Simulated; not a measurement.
Computed results, one entry a study.

```
Simulated STM of 1T-GeCl2, 3 layers, AB
1.0
     3.88128    0.00000    0.00000
    -1.94064    3.36129    0.00000
     0.00000    0.00000   32.57609
Cl Ge
6 3
Direct
  0.66667 0.33333 0.26093
  0.33333 0.66667 0.35203
  0.00000 0.00000 0.44431
  0.66667 0.33333 0.53541
  0.66667 0.33333 0.64792
  0.33333 0.66667 0.73907
  0.00000 0.00000 0.30654
  0.33333 0.66667 0.48982
  0.00000 0.00000 0.69347
# method: plane-wave DFT, r2SCAN-D4, built-in PAW; Tersoff-Hamann images (and 3 further levels or steps)
# program: unnamed code
# settings of one run: cutoff 500 eV, 24×24×1 k-mesh, Fermi-Dirac occupations, smearing width 0.05 eV, surface 1T-GeCl2, 3 layers, AB, biases (-1, -1.5, -2.5, 1, 1.5, 2.5) V, heights (3.5) Å
# cost: 6 runs, 7.6 min in all on 4 threads of Intel Xeon Platinum 8488C (Sapphire Rapids), shared host (the runs of this entry)
# notes: The program’s warnings: published levels not confirmed and xc potential rough in thin density. Spin-orbit coupling is left out.
# ionisation energy, upper face: 7.17 eV
# filled states, sample bias -2.5 V, setpoint the mean density at 3.5 Å: corrugation 0.25 Å, highest over Cl
# empty states, sample bias +1.5 V, setpoint the mean density at 3.5 Å: corrugation 0.22 Å, highest over Ge
# empty states, sample bias +2.5 V, setpoint the mean density at 3.5 Å: corrugation 0.14 Å, highest over Cl
```

[Logs are printed without paths, hosts, clocks, repeated set-up lines and the standing remarks that a program may print on its own settings, such as how far it seeks lower states.]

[Hosts, paths, dates, database ids (printed as entryN), source tags and the programs' standing remarks are cut or masked in the printed files.]
